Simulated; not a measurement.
# CsPbBr3 (model cell, started as cubic perovskite with Pb in the octahedra), mode at Γ of 12.4i cm⁻¹, pattern of space group no. 12: energy from the parent against largest atomic shift, fitted and tested on a withheld row

System: CsPbBr3 (model cell, started as cubic perovskite with Pb in the octahedra), mode at Γ of 12.4i cm⁻¹, pattern of space group no. 12, 2 Cs, 2 Pb and 6 Br in the cell. Cell as run: a = 8.459, b = 8.459, c = 8.459 Å, angles 121.0, 121.0, 88.2°, 10 atoms. From the study “CsPbBr3 in I4/mcm, a phase reached by a soft mode: a soft mode frozen in”.

Method: DFT PBE, scalar-relativistic, plane waves, PAW; PAW set soft_1. Settings shared by all rows: cutoff 420 eV, 6×6×6 k-mesh. How so shallow a well moves with the k mesh was not tested. Of the 2 patterns followed to their end from this parent, this one reaches the lowest energy. Another end point lies within 1 meV/atom; how such a difference moves with mesh and cutoff was not tested. Each path keeps the symmetry of its pattern, so a lower phase may lie along a pattern not tried. Spin-orbit coupling is left out, which can matter for the heavy elements here. The starting cell was built on a prototype and not taken from a measurement, so the phase need not exist.

Results; the value marked ? is withheld:

```
largest atomic shift (Å)  energy from the parent (meV/atom)
                       0                               0.00
                    0.04                              -0.02
                    0.08                              -0.06
                    0.14                              -0.14
                    0.22                              -0.21
                    0.32                               0.14
                    0.45                               2.48
                     0.6                                  ?
```

Q: Choose a law, fit it, and give the withheld energy from the parent (largest atomic shift = 0.6 Å).

**Law.** Measured from the parent, where it is zero, the energy is expanded in even powers of the amplitude, as for a mode whose two signs are alike. In symbols, E = c2 u² + c4 u⁴ + c6 u⁶, with energy from the parent in meV/atom.

**Fit.** Least squares on 6 rows gives c2 = -9.3223, c4 = 102.208 and c6 = 21.2661.

```
largest atomic shift (Å)  computed     fit  computed − fit
                    0.04     -0.02  -0.015          -0.005
                    0.08     -0.06  -0.055          -0.005
                    0.14     -0.14  -0.143           0.003
                    0.22     -0.21  -0.209          -0.001
                    0.32      0.14   0.140           0.000
                    0.45      2.48   2.480           0.000
```

The quadratic term is negative, so the parent is unstable along this mode; the fit's minimum lies at u = 0.212 Å, 0.211 meV/atom down.

**Prediction.** At largest atomic shift = 0.6 Å the law predicts 10.882 meV/atom. The computed value is 10.85 meV/atom, 0.032 below the prediction (0.3 % of it). The row lies beyond the fitted rows, so this is an extrapolation. The miss is 10 times the rms residual of the fit, 0.003.

Measured cost of this study's runs, whether or not they are used above (PBE, CsPbBr3, cutoff 420 eV), all on 8 threads of Arm Neoverse V1, shared host:

| run | atoms | k-mesh | q-mesh | runs | wall time |
| --- | --- | --- | --- | --- | --- |
| SCF | 5 | 4×4×4 | – | 1 | 0.78 s |
| cell relaxation | 5 | 6×6×6 | – | 2 | 2.7 to 5.3 s each |
| DFPT phonons | 5 | 6×6×6 | – | 1 | 59 s |
| cell relaxation | 5 | 8×8×8 | – | 1 | 4.2 s |
| DFPT phonons | 5 | 8×8×8 | – | 1 | 1.9 min |
| DFPT phonons | 5 | 8×8×8 | 2×2×2 | 1 | 4 min |
| SCF | 10 | 6×6×6 | – | 39 | 4.3 to 15 s each |
| cell relaxation | 10 | 6×6×6 | – | 8 | 14 s to 1.8 min each |
| DFPT phonons | 10 | 6×6×6 | – | 3 | 8.3 to 14 min each |
| SCF | 10 | 6×4×4 | – | 8 | 5.9 to 6.6 s each |
| cell relaxation | 10 | 6×4×4 | – | 1 | 33 s |
| cell relaxation | 10 | 4×4×6 | – | 1 | 13 s |

[Logs are printed without paths, hosts, clocks, repeated set-up lines and the standing remarks that a program may print on its own settings, such as how far it seeks lower states.]

[Hosts, paths, dates, database ids (printed as entryN), source tags and the programs' standing remarks are cut or masked in the printed files.]
